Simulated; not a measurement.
Entries from a set of simulations; values are calculated unless marked as measured.

```xyz
3
Lattice="3.863 0.000 0.000 -1.932 3.346 0.000 0.000 0.000 21.103" Properties=species:S:1:pos:R:3 subject="1T-GeClBr monolayer in a perpendicular field" method="plane-wave DFT, PBEsol-D3(BJ), built-in PAW (and 10 further levels or steps)" program="unnamed code" settings_of_one_run="cutoff 420 eV, 18×18×1 k-mesh, smearing width 0.05 eV, 1 layers, stack 1T-GeClBr monolayer, PAW set soft 2" cost="16 runs, 4.8 min in all on 2 threads of Intel Xeon 6975P-C (Granite Rapids), shared host (the runs of this entry)" notes="The program’s warnings: xc potential rough in thin density. Across the functionals the thickness runs from 4.54 to 4.63 Å; those runs use a coarser k-mesh, so they are to be compared with each other. Semilocal functionals give gaps that are too small, and excitons are not included. Spin-orbit coupling is left out." gap_without_field="2.46 eV" ionisation_energy_upper_face="6.69 eV" electron_affinity_upper_face="4.23 eV" step_between_the_vacuum_levels="0.282 eV" equivalent_conductor_thickness_atoms_held="4.62 Å" equivalent_conductor_thickness_lda="4.63 Å" equivalent_conductor_thickness_pbe="4.61 Å" equivalent_conductor_thickness_r2scan="4.56 Å" equivalent_conductor_thickness_hse06="4.54 Å"
Br    1.932    1.115    9.000
Ge    0.000    0.000   10.657
Cl    0.000    2.230   12.103
```

[Logs are printed without paths, hosts, clocks, repeated set-up lines and the standing remarks that a program may print on its own settings, such as how far it seeks lower states.]

[Hosts, paths, dates, database ids (printed as entryN), source tags and the programs' standing remarks are cut or masked in the printed files.]

[Maps of the electrostatic potential energy from the program leave out the sawtooth potential of an applied field or a dipole correction, so their vacuum need not be flat; planar profiles and work functions include it.]
